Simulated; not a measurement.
# How many bands does the GW gap of SnGe (honeycomb monolayer) need?

How do accuracy and time trade against each other in G0W0 on SnGe (honeycomb monolayer)?

Main program and level: unnamed code; G0W0 on PBEsol, plane waves, PAW; PAW set soft_1.

Report form: the programs' logs are mostly left out.

## 1. The starting structure

The cell holds 2 atoms: 1 Sn and 1 Ge. Cell: a = 4.302 Å, b = 4.302 Å, c = 24.700 Å, α = 90.0°, β = 90.0°, γ = 120.0°. Vacuum lies along c.

The structure was relaxed with PBEsol. The runs that relaxed it are not among those shown. The Coulomb interaction is cut off across the vacuum.

## 2. 126 empty bands, screening to 27 eV

G0W0 replaces the xc potential by the self-energy, built once from these orbitals. Only a window of levels is corrected, while the sums run over the empty bands that the input names. This step takes PAW set soft_1 files.

File input.yaml:

```yaml
crystal:
  lattice:
    - [4.3015682182, 0.0, 0.0]
    - [-2.1507841091, 3.725267353, 0.0]
    - [0.0, 0.0, 24.7]
  atoms:
    - { symbol: Sn, position: [0.3333333333, 0.6666666667, 0.484847451] }
    - { symbol: Ge, position: [0.6666666667, 0.3333333333, 0.515152549] }
  periodic: [true, true, false]
kpoints:
  mp_grid: { grid: [6, 6, 1] }
hamiltonian:
  xc: pbesol
  pseudopotentials: { kind: paw, paw: { folder: soft_1 }, xc_functional: pbe }
scf:
  occupations: { method: fixed }
gw:
  n_empty_bands: 126
  ecut_chi: 27.0
  qp_bands: [v2, c2]
  qp_kpoints: band_edges
  screening: { model: contour_deformation }
```

Run with:

```
$ dft run input.yaml --threads 8 --pin off --max-ram 17510MiB --backend cpu --events-out ev --progress --plain --runs-dir out
```

The job ended after 15 s (8 threads of Arm Neoverse V2, shared host; peak memory 1.9 GiB).

This step gave:

* bands summed: 140
* plane waves in the screening matrix: 123
* q-points in the mesh: 36
* G0W0 gap on the mesh: 0.2196 eV
* k of the valence top: 0.3333, 0.3333, 0
* k of the conduction bottom: 0.3333, 0.3333, 0
* starting gap on the mesh: 0.1975 eV
* Z at the valence top: 0.5679
* Z at the conduction bottom: 0.5721
* least direct G0W0 gap on the computed points: 0.2196 eV

The gap on the mesh goes from 0.20 eV to 0.22 eV, a correction of +0.02 eV. The program marks an edge row as in doubt. Between the two edge states, bare exchange in place of the xc potential would open the gap by 2.48 eV, and correlation takes back 2.46 eV.

## 3. 356 empty bands, screening to 54 eV

Another rung: the empty bands reach about as high as the screening cutoff, so the two stay in balance.

Changes to input.yaml since step 2:

```diff
@@ -17,4 +17,4 @@
 gw:
-  n_empty_bands: 126
-  ecut_chi: 27.0
+  n_empty_bands: 356
+  ecut_chi: 54.0
   qp_bands: [v2, c2]
```

It took 79 s on 8 threads; peak memory 5.7 GiB; 9.8 min of CPU time.

This step gave:

```
bands summed                                 : 370
plane waves in the screening matrix          : 383
q-points in the mesh                         : 36
G0W0 gap on the mesh                         : 0.2382 eV
k of the valence top                         : 0.3333, 0.3333, 0
k of the conduction bottom                   : 0.3333, 0.3333, 0
starting gap on the mesh                     : 0.1975 eV
Z at the valence top                         : 0.5621
Z at the conduction bottom                   : 0.5681
least direct G0W0 gap on the computed points : 0.2382 eV
```

Against the run with 6×6×1 mesh, 126 empty bands, screening to 27 eV, PAW set soft_1 files, the gap moves by +0.019 eV.

## 4. 767 empty bands, screening to 90 eV

Changes to input.yaml since step 3:

```diff
@@ -16,5 +16,6 @@
   occupations: { method: fixed }
+  convergence: { dr2_threshold: 1.0e-10 }
 gw:
-  n_empty_bands: 356
-  ecut_chi: 54.0
+  n_empty_bands: 767
+  ecut_chi: 90.0
   qp_bands: [v2, c2]
```

Wall time 6.4 min (8 threads); peak memory 14 GiB.

Numbers from this step:

```
bands summed                                 : 781
plane waves in the screening matrix          : 777
G0W0 gap on the mesh                         : 0.2376 eV
k of the valence top                         : 0.3333, 0.3333, 0
k of the conduction bottom                   : 0.3333, 0.3333, 0
starting gap on the mesh                     : 0.1975 eV
least direct G0W0 gap on the computed points : 0.2376 eV
```

Against the run with 6×6×1 mesh, 356 empty bands, screening to 54 eV, PAW set soft_1 files, the gap moves by −0.001 eV.

## 5. Changing the k mesh: 3×3×1 mesh, 356 empty bands, screening to 54 eV, PAW set soft_1 files

A second mesh at equal bands and cutoff isolates the sampling error. Bands and cutoff differ from the step before, so it is read against an earlier run that matches them.

Changes to input.yaml since step 4:

```diff
@@ -10,3 +10,3 @@
 kpoints:
-  mp_grid: { grid: [6, 6, 1] }
+  mp_grid: { grid: [3, 3, 1] }
 hamiltonian:
@@ -16,6 +16,5 @@
   occupations: { method: fixed }
-  convergence: { dr2_threshold: 1.0e-10 }
 gw:
-  n_empty_bands: 767
-  ecut_chi: 90.0
+  n_empty_bands: 356
+  ecut_chi: 54.0
   qp_bands: [v2, c2]
```

Wall time 22 s (8 threads); peak memory 2.6 GiB.

This step gave:

| Property | Result |
| --- | --- |
| bands summed | 370 |
| plane waves in the screening matrix | 383 |
| G0W0 gap on the mesh | -0.01272 eV |
| k of the valence top | 0.3333, 0.3333, 0 |
| k of the conduction bottom | 0.3333, 0.3333, 0 |
| starting gap on the mesh | 0.05382 eV |
| least direct G0W0 gap on the computed points | -0.01272 eV |

Against the run with 6×6×1 mesh, 356 empty bands, screening to 54 eV, PAW set soft_1 files, the gap moves by −0.25 eV, while the start moved by −0.14 eV.

## 6. Convergence and cost

Times are wall times on 8 threads of Arm Neoverse V2, shared host, good to a factor of about two.

| mesh | files | frequency | bands summed | cutoff (eV) | start (eV) | G0W0 (eV) | time | host memory (GiB) |
| --- | --- | --- | --- | --- | --- | --- | --- | --- |
| 6×6×1 | PAW set soft_1 | contour deformation | 140 | 27 | 0.198 | 0.220 | 15 s | 1.9 |
| 6×6×1 | PAW set soft_1 | contour deformation | 370 | 54 | 0.198 | 0.238 | 79 s | 5.7 |
| 6×6×1 | PAW set soft_1 | contour deformation | 781 | 90 | 0.198 | 0.238 | 6.4 min | 14 |
| 3×3×1 | PAW set soft_1 | contour deformation | 370 | 54 | 0.054 | -0.013 | 22 s | 2.6 |

How the two edges are built up, in eV (the quasiparticle level is the starting level plus Σx plus Σc less Vxc):

| run | edge | start | Σx | Σc | Vxc | Z | QP |
| --- | --- | --- | --- | --- | --- | --- | --- |
| 140 bands | valence top | -4.50 | -11.09 | 0.29 | -11.02 | 0.57 | -4.29 |
| 140 bands | conduction bottom | -4.30 | -8.34 | -2.16 | -10.75 | 0.57 | -4.07 |
| 370 bands | valence top | -4.50 | -11.09 | 0.07 | -11.02 | 0.56 | -4.50 |
| 370 bands | conduction bottom | -4.30 | -8.34 | -2.36 | -10.75 | 0.57 | -4.27 |
| 781 bands | valence top | -4.50 | -11.09 | -0.05 | -11.02 | 0.56 | -4.63 |
| 781 bands | conduction bottom | -4.30 | -8.34 | -2.49 | -10.75 | 0.57 | -4.39 |

## 7. What came out

```
140 bands, 27 eV : 0.220 eV
370 bands, 54 eV : 0.238 eV
781 bands, 90 eV : 0.238 eV
mesh and start   : 6×6×1, PBEsol
```

**Reading.** From 140 to 781 bands the gap moves by +0.02 eV while the time grows 26-fold. Σc changes by −0.34 eV at the valence top and −0.32 eV at the conduction bottom, so the levels themselves move more than the gap between them. On the 3×3×1 mesh in place of 6×6×1 the gap differs by −0.25 eV, of which −0.14 eV is already in the start. The mesh in the plane is coarse for a sheet; gap and any exciton binding can still move on denser ones. The many-body steps are scalar-relativistic: spin-orbit coupling is not in them. The program marks a band-edge row as in doubt, so the gap is less sure than its digits.

[Paths, hosts, dates, memory and timing lines, banners, echoed tables and standing remarks are left out of the program output.]

[Logs are printed without paths, hosts, clocks, repeated set-up lines and the standing remarks that a program may print on its own settings, such as how far it seeks lower states.]

[Runs of the session that timed out or met a known fault of the program may be left out.]

[Cells called generated may have been cut or substituted from an entry of the Crystallography Open Database or the Materials Project.]

[Hosts, paths, dates, database ids (printed as entryN), source tags and the programs' standing remarks are cut or masked in the printed files.]
